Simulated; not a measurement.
# linear B chain: one bond drawn out

Aim: how does the conductance of a linear B chain fall as one bond is opened?

Method: DFT PBE, plane waves, PAW; relaxation of a chain's period, in the first sound run; inputs show where later runs differ.

Report form: the programs' logs are mostly left out.

## (1) The structure

The cell holds 1 atom: 1 B. Its edges and angles: a = 7.500 Å, b = 7.500 Å, c = 1.562 Å, α = 90.0°, β = 90.0°, γ = 90.0°. Vacuum lies along a and b. The structure's axis is c.

## (2) Relaxation of atoms and period

Band widths follow the bond lengths, so the chain is relaxed first. The atoms and the third cell vector are free; the box across stays fixed as vacuum. Moments are seeded so that a magnetic state can form if it lies lower. A Fermi-Dirac smearing is set since the result may be a metal. The pressure printed is a third of the stress's trace over the whole box, vacuum included; only the stress along the axis is relaxed.

Input file input.yaml:

```yaml
crystal:
  lattice:
    - [7.5, 0.0, 0.0]
    - [0.0, 7.5, 0.0]
    - [0.0, 0.0, 1.5624]
  atoms:
    - { symbol: B, position: [0.5, 0.5, 0.0], spin: 0.3 }
magnetization:
  spin_polarized: true
kpoints:
  mp_grid: { grid: [1, 1, 52] }
scf:
  occupations: { method: fermi_dirac, width: 0.05 }
hamiltonian:
  xc: pbe
relax:
  cell: { fix: [a, b, alpha, beta, gamma] }
  max_steps: 60
```

Command:

```sh
$ dft run input.yaml --threads 4 --pin off --max-ram 8192MiB --backend cpu --events-out ev --progress --plain --runs-dir out
```

It took 3.3 s on 4 threads of Intel Xeon Platinum 8375C at 2.90GHz (Ice Lake), shared host; peak memory 0.39 GiB; 8 s of CPU time.

Step by step:

| step | energy less that of the first step (eV) | largest force component (eV/Å) | pressure (GPa) | volume (Å³) |
| --- | --- | --- | --- | --- |
| 1 | 0.0000 | 0.0000 | -0.33 | 87.89 |
| 2 | -0.0023 | 0.0000 | -0.10 | 87.41 |
| 3 | -0.0027 | 0.0000 | 0.05 | 87.13 |
| 4* | -0.0026 | 0.0000 | 0.04 | 87.13 |

Relaxation steps marked * repeat the geometry before them on a plane-wave basis chosen anew for their cell, so energy and pressure can jump there.

```
cell as run  before  after  change
      c (Å)   1.562  1.549  -0.9 %
```

Final coordinates:

```xyz
1
Lattice="7.5000 0.0000 0.0000 0.0000 7.5000 0.0000 0.0000 0.0000 1.5490" Properties=species:S:1:pos:R:3
B     3.7500    3.7500    0.0000
```

This step gave:

```
energy at zero smearing    : -154.2368 eV
cell length along the wire : 1.549 Å
```

The cell's length comes to 1.549 Å with no moment.

## (3) Bands of the perfect wire

This step: DFT PBE, plane waves, PAW; channels and complex bands of a perfect chain.

At the relaxed period the Bloch states of the perfect chain are found at each energy: those that move forward count the open channels, and those that decay describe how a disturbance dies away inside the wire itself. An energy step of 0.035 eV is under the 0.039 eV that the program asks for its thermal average at 300 K.

input.yaml, the sections that differ from step 2:

```yaml
crystal:
  lattice:
    - [7.5, 0.0, 0.0]
    - [0.0, 7.5, 0.0]
    - [0.0, 0.0, 1.5490475457]
  atoms:
    - { symbol: B, position: [0.5, 0.5, 0.0] }
output:
  transmission:
    e_range: [-2, 2]
    de: 0.035
    kmesh: [1, 1]
    reduced_basis: true
    leads: [[0, 0]]
# kpoints, scf, hamiltonian: as in step 2
# magnetization: removed
# relax: removed
```

The job ended after 2.7 s (4 threads; peak memory 0.39 GiB; 8.5 s of CPU time).

This step gave:

```
channels at the energy nearest the Fermi level, one spin : 2
conductance of the lead as this run defines it           : 2.000 G₀
band gap                                                 : 0 eV
```

The open channels of the lead, one spin by energy, zero at the Fermi level:

energy (eV), open channels of the lead, one spin and a bar:
```
    -2.00       0.00 
    -1.90       0.00 
    -1.79       0.00 
    -1.69       0.00 
    -1.58       0.00 
    -1.48       0.00 
    -1.37       0.00 
    -1.23       0.00 
    -1.12       0.00 
    -1.02       0.00 
    -0.92       2.00 ##############################
    -0.81       2.00 ##############################
    -0.70       2.00 ##############################
    -0.60       2.00 ##############################
    -0.49       2.00 ##############################
    -0.39       2.00 ##############################
    -0.28       2.00 ##############################
    -0.18       2.00 ##############################
    -0.07       2.00 ##############################
    -0.01       2.00 ##############################
     0.07       2.00 ##############################
     0.17       2.00 ##############################
     0.28       2.00 ##############################
     0.38       2.00 ##############################
     0.48       2.00 ##############################
     0.59       2.00 ##############################
     0.69       2.00 ##############################
     0.80       2.00 ##############################
     0.91       2.00 ##############################
     1.01       2.00 ##############################
     1.11       2.00 ##############################
     1.22       2.00 ##############################
     1.36       2.00 ##############################
     1.47       2.00 ##############################
     1.57       2.00 ##############################
     1.68       2.00 ##############################
     1.78       2.00 ##############################
     1.89       2.00 ##############################
     1.99       2.00 ##############################
```

The slowest values at each energy, most degenerate partners merged, listed up to 1.5 1/Å. Im kz of the slowest decaying states against energy, zero at the Fermi level:

```
energy (eV)  decay 1 (Å⁻¹)  decay 2 (Å⁻¹)  decay 3 (Å⁻¹)  decay 4 (Å⁻¹)
     -2.000          0.293          0.537           1.35           1.50
     -1.790          0.342          0.480           1.33           1.48
     -1.615          0.376          0.428           1.31           1.46
     -1.405          0.355          0.411           1.29           1.45
     -1.195          0.262          0.442           1.27           1.43
     -0.985          0.106          0.468           1.24           1.41
     -0.810          0.488           1.23           1.39           1.49
     -0.600          0.509           1.20           1.37           1.47
     -0.390          0.528           1.18           1.35           1.45
     -0.215          0.542           1.16           1.33           1.43
     -0.005          0.558           1.13           1.31           1.41
      0.205          0.571           1.11           1.29           1.39
      0.415          0.584           1.08           1.27           1.37
      0.590          0.593           1.06           1.25           1.36
      0.800          0.603           1.03           1.23           1.34
      1.010          0.611           1.00           1.21           1.32
      1.185          0.617          0.980           1.19           1.30
      1.395          0.624          0.951           1.16           1.28
      1.605          0.629          0.920           1.14           1.26
      1.815          0.634          0.889           1.12           1.23
```

By hand: the program gives 2.7549 × 10^14 S/m² over the cell's cross-section of 56.25 Å² = 5.625 × 10^-19 m², so one cell conducts 1.550 × 10^-4 S. Divided by G0 = 2e²/h = 7.748 × 10^-5 S this is 2.00 G0, a resistance of 6.45 kΩ.

At the computed energy nearest the Fermi level there are 2 channels a spin, and the thermal average gives 2.00 G₀.

## (4) The open system, stretch of the bond -0.2 Å

This step: DFT PBE, plane waves, PAW; transmission of a junction in a chain.

System of this step: linear B chain. The cell holds 16 atoms: 16 B. Its edges and angles: a = 7.500 Å, b = 7.500 Å, c = 24.585 Å, α = 90.0°, β = 90.0°, γ = 90.0°. Vacuum lies along a and b. The structure's axis is c.

The cell is now read as a scatterer between two semi-infinite leads, named by two sites one period apart. The scattering states in its self-consistent potential are matched to the leads' states at each energy. One point across is taken, as for a wire in vacuum.

Input file input.yaml:

```yaml
crystal:
  lattice:
    - [7.5, 0.0, 0.0]
    - [0.0, 7.5, 0.0]
    - [0.0, 0.0, 24.5847607315]
  atoms:
    - { symbol: B, position: [0.5, 0.5, 0.0] }
    - { symbol: B, position: [0.5, 0.5, 0.063008445] }
    - { symbol: B, position: [0.5, 0.5, 0.12601689] }
    - { symbol: B, position: [0.5, 0.5, 0.189025335] }
    - { symbol: B, position: [0.5, 0.5, 0.25203378] }
    - { symbol: B, position: [0.5, 0.5, 0.315042225] }
    - { symbol: B, position: [0.5, 0.5, 0.37805067] }
    - { symbol: B, position: [0.5, 0.5, 0.441059115] }
    - { symbol: B, position: [0.5, 0.5, 0.49593244] }
    - { symbol: B, position: [0.5, 0.5, 0.558940885] }
    - { symbol: B, position: [0.5, 0.5, 0.62194933] }
    - { symbol: B, position: [0.5, 0.5, 0.684957775] }
    - { symbol: B, position: [0.5, 0.5, 0.74796622] }
    - { symbol: B, position: [0.5, 0.5, 0.810974665] }
    - { symbol: B, position: [0.5, 0.5, 0.87398311] }
    - { symbol: B, position: [0.5, 0.5, 0.936991555] }
kpoints:
  mp_grid: { grid: [1, 1, 5] }
scf:
  occupations: { method: fermi_dirac, width: 0.05 }
hamiltonian:
  xc: pbe
output:
  transmission:
    e_range: [-2, 2]
    de: 0.035
    kmesh: [1, 1]
    reduced_basis: true
    leads: [[15, 0]]
  dos: { projected: true, e_range: [-4, 3] }
  write_potential: true
  write_density: true
  volumetric_format: npy
```

Elapsed: 11 s, on 4 threads; peak memory 1.6 GiB; 40 s of CPU time.

This step gave:

* energy at zero smearing: -2467.0031 eV
* transmission at the energy nearest the Fermi level, one spin: 1.971
* step of the lead's Hamiltonian: 22 meV
* conductance of the junction: 1.970 G₀

The transmission, one spin by energy, zero at the Fermi level:

| energy (eV) | transmission, one spin |
| --- | --- |
| -2.000 | 0 |
| -1.895 | 0 |
| -1.790 | 0 |
| -1.685 | 0 |
| -1.615 | 0 |
| -1.510 | 0 |
| -1.405 | 0 |
| -1.300 | 0 |
| -1.195 | 0 |
| -1.090 | 0 |
| -0.985 | 0 |
| -0.915 | 0.928 |
| -0.810 | 1.87 |
| -0.705 | 1.85 |
| -0.600 | 1.86 |
| -0.495 | 1.89 |
| -0.390 | 1.93 |
| -0.285 | 1.96 |
| -0.215 | 1.97 |
| -0.110 | 1.97 |
| -0.075 | 1.97 |
| -0.005 | 1.97 |
| 0.100 | 1.96 |
| 0.205 | 1.95 |
| 0.310 | 1.94 |
| 0.415 | 1.92 |
| 0.485 | 1.91 |
| 0.590 | 1.90 |
| 0.695 | 1.89 |
| 0.800 | 1.88 |
| 0.905 | 1.88 |
| 1.010 | 1.88 |
| 1.115 | 1.88 |
| 1.185 | 1.88 |
| 1.290 | 1.88 |
| 1.395 | 1.88 |
| 1.500 | 1.88 |
| 1.605 | 1.88 |
| 1.710 | 1.87 |
| 1.815 | 1.87 |
| 1.885 | 1.87 |

Open channels of the lead, one spin against energy, zero at the Fermi level:

```csv
energy (eV),"open channels of the lead, one spin"
-0.985,0
-0.810,2
-0.600,2
-0.390,2
-0.215,2
-0.005,2
0.205,2
0.415,2
0.590,2
0.800,2
1.010,2
1.185,2
1.395,2
1.605,2
1.815,2
```

Projected DOS an atom over height of the atomic layer and energy from the Fermi level. Layers: B B B B B B B B B B B B B B B B (hydrogen named only where alone); broadened by a Gaussian of 0.15 eV, since few k-points sample the long cell.

Values in states/eV, 22 rows by 16 columns, each cell a mean:
```
0.30 0.46 0.21 0.45 0.33 0.27 0.46 0.25 0.25 0.46 0.27 0.33 0.45 0.21 0.46 0.30
0.37 0.26 0.38 0.35 0.26 0.41 0.29 0.30 0.30 0.29 0.41 0.26 0.35 0.38 0.26 0.37
0.51 0.26 0.54 0.45 0.30 0.54 0.38 0.37 0.37 0.38 0.54 0.30 0.45 0.54 0.26 0.51
0.43 0.32 0.44 0.41 0.32 0.45 0.39 0.32 0.32 0.39 0.45 0.32 0.41 0.44 0.32 0.43
0.38 0.53 0.47 0.34 0.47 0.54 0.36 0.41 0.41 0.36 0.54 0.47 0.34 0.47 0.53 0.38
0.45 0.59 0.53 0.41 0.52 0.62 0.46 0.43 0.43 0.46 0.62 0.52 0.41 0.53 0.59 0.45
0.66 0.54 0.48 0.60 0.70 0.63 0.47 0.53 0.53 0.47 0.63 0.70 0.60 0.48 0.54 0.66
0.69 0.66 0.69 0.77 0.79 0.70 0.56 0.60 0.60 0.56 0.70 0.79 0.77 0.69 0.66 0.69
0.95 1.05 1.12 1.08 0.97 0.88 0.81 0.93 0.93 0.81 0.88 0.97 1.08 1.12 1.05 0.95
1.23 1.22 1.17 1.08 1.05 1.13 1.23 1.47 1.47 1.23 1.13 1.05 1.08 1.17 1.22 1.23
0.36 0.36 0.36 0.35 0.38 0.44 0.50 0.59 0.59 0.50 0.44 0.38 0.35 0.36 0.36 0.36
0.01 0.02 0.02 0.02 0.02 0.02 0.03 0.03 0.03 0.03 0.02 0.02 0.02 0.02 0.02 0.01
0.00 0.00 0.00 0.00 0.00 0.00 0.00 0.00 0.00 0.00 0.00 0.00 0.00 0.00 0.00 0.00
0.00 0.00 0.00 0.00 0.00 0.00 0.00 0.00 0.00 0.00 0.00 0.00 0.00 0.00 0.00 0.00
0.02 0.02 0.02 0.02 0.03 0.03 0.04 0.04 0.04 0.04 0.03 0.03 0.02 0.02 0.02 0.02
0.22 0.22 0.23 0.25 0.28 0.30 0.38 0.38 0.38 0.38 0.30 0.28 0.25 0.23 0.22 0.22
0.54 0.52 0.50 0.49 0.49 0.50 0.59 0.58 0.58 0.59 0.50 0.49 0.49 0.50 0.52 0.54
0.43 0.42 0.41 0.41 0.39 0.37 0.39 0.35 0.35 0.39 0.37 0.39 0.41 0.41 0.42 0.43
0.30 0.30 0.31 0.32 0.31 0.29 0.31 0.27 0.27 0.31 0.29 0.31 0.32 0.31 0.30 0.30
0.25 0.28 0.29 0.27 0.25 0.26 0.30 0.25 0.25 0.30 0.26 0.25 0.27 0.29 0.28 0.25
0.24 0.25 0.26 0.26 0.23 0.23 0.28 0.23 0.23 0.28 0.23 0.23 0.26 0.26 0.25 0.24
0.28 0.20 0.22 0.29 0.26 0.20 0.25 0.25 0.25 0.25 0.20 0.26 0.29 0.22 0.20 0.28
```
Columns: height of the atomic layer (Å) from 0 to 23.0 (not evenly spaced); rows upwards: energy from the Fermi level (eV) from -3.98 to 1.47.

By hand: the program gives 2.7137 × 10^14 S/m² over the cell's cross-section of 56.25 Å² = 5.625 × 10^-19 m², so one cell conducts 1.526 × 10^-4 S. Divided by G0 = 2e²/h = 7.748 × 10^-5 S this is 1.97 G0, a resistance of 6.55 kΩ.

The conductance is 1.97 G₀, with 2 channels a spin open in the lead. The lead's Hamiltonian steps by 22.0 meV, which the program lets pass, though it counts in the error estimate.

## (5) Transmission between the leads, stretch of the bond 0.3 Å

The bond is now opened by 0.3 Å, the other bonds kept.

The cell differs from the one that the last finished run ended in (c 24.585 → 25.085 Å).

input.yaml, the sections that differ from step 4:

```yaml
crystal:
  lattice:
    - [7.5, 0.0, 0.0]
    - [0.0, 7.5, 0.0]
    - [0.0, 0.0, 25.0847607315]
  atoms:
    - { symbol: B, position: [0.5, 0.5, 0.0] }
    - { symbol: B, position: [0.5, 0.5, 0.061752534] }
    - { symbol: B, position: [0.5, 0.5, 0.123505068] }
    - { symbol: B, position: [0.5, 0.5, 0.185257603] }
    - { symbol: B, position: [0.5, 0.5, 0.247010137] }
    - { symbol: B, position: [0.5, 0.5, 0.308762671] }
    - { symbol: B, position: [0.5, 0.5, 0.370515205] }
    - { symbol: B, position: [0.5, 0.5, 0.43226774] }
    - { symbol: B, position: [0.5, 0.5, 0.505979726] }
    - { symbol: B, position: [0.5, 0.5, 0.56773226] }
    - { symbol: B, position: [0.5, 0.5, 0.629484795] }
    - { symbol: B, position: [0.5, 0.5, 0.691237329] }
    - { symbol: B, position: [0.5, 0.5, 0.752989863] }
    - { symbol: B, position: [0.5, 0.5, 0.814742397] }
    - { symbol: B, position: [0.5, 0.5, 0.876494932] }
    - { symbol: B, position: [0.5, 0.5, 0.938247466] }
# kpoints, scf, hamiltonian, output: as in step 4
```

It took 12 s on 4 threads; peak memory 1.5 GiB.

Numbers from this step:

```
energy at zero smearing                                      : -2466.9652 eV
transmission at the energy nearest the Fermi level, one spin : 1.922
step of the lead's Hamiltonian                               : 32.4 meV
conductance of the junction                                  : 1.920 G₀
```

Transmission, one spin against energy, zero at the Fermi level:

```
energy (eV)  transmission, one spin
     -2.000                       0
     -1.895                       0
     -1.790                       0
     -1.685                       0
     -1.615                       0
     -1.510                       0
     -1.405                       0
     -1.300                       0
     -1.195                       0
     -1.090                       0
     -0.985                       0
     -0.915                   0.485
     -0.810                    1.61
     -0.705                    1.66
     -0.600                    1.65
     -0.495                    1.72
     -0.390                    1.81
     -0.285                    1.88
     -0.215                    1.91
     -0.110                    1.93
     -0.075                    1.93
     -0.005                    1.92
      0.100                    1.90
      0.205                    1.87
      0.310                    1.84
      0.415                    1.80
      0.485                    1.78
      0.590                    1.76
      0.695                    1.74
      0.800                    1.73
      0.905                    1.72
      1.010                    1.72
      1.115                    1.72
      1.185                    1.72
      1.290                    1.72
      1.395                    1.72
      1.500                    1.71
      1.605                    1.71
      1.710                    1.71
      1.815                    1.71
      1.885                    1.71
```

Projected DOS an atom over height of the atomic layer and energy from the Fermi level. Layers: B B B B B B B B B B B B B B B B (hydrogen named only where alone); broadened by a Gaussian of 0.15 eV, since few k-points sample the long cell.

Ten even steps from '0' (0.00 states/eV) to '9' (1.32 states/eV), each cell a mean:
```
1413313313314133
2212122221212222
4224133331422422
4223223322322422
2343243342343233
3353244442353344
4543355553345433
5544576675445555
7678997799876788
8999876678999888
2222211112222222
0000000000000000
0000000000000000
0000000000000000
0000000000000000
1111112211111111
4333335533333444
3332223322233333
2222212212222211
1122212212221122
1112211112211122
2211211112112211
```
Columns: height of the atomic layer (Å) from 1.55 to 25.1 (not evenly spaced); rows upwards: energy from the Fermi level (eV) from -3.98 to 1.47.

The conductance is 1.92 G₀, with 2 channels a spin open in the lead. The conductance is 0.97 times that of the last run that gave one. The lead's Hamiltonian steps by 32.4 meV, which the program calls too much for a lead.

(Continued in part 2 of 3.)

[Logs are printed without paths, hosts, clocks, repeated set-up lines and the standing remarks that a program may print on its own settings, such as how far it seeks lower states.]

[Hosts, paths, dates, database ids (printed as entryN), source tags and the programs' standing remarks are cut or masked in the printed files.]
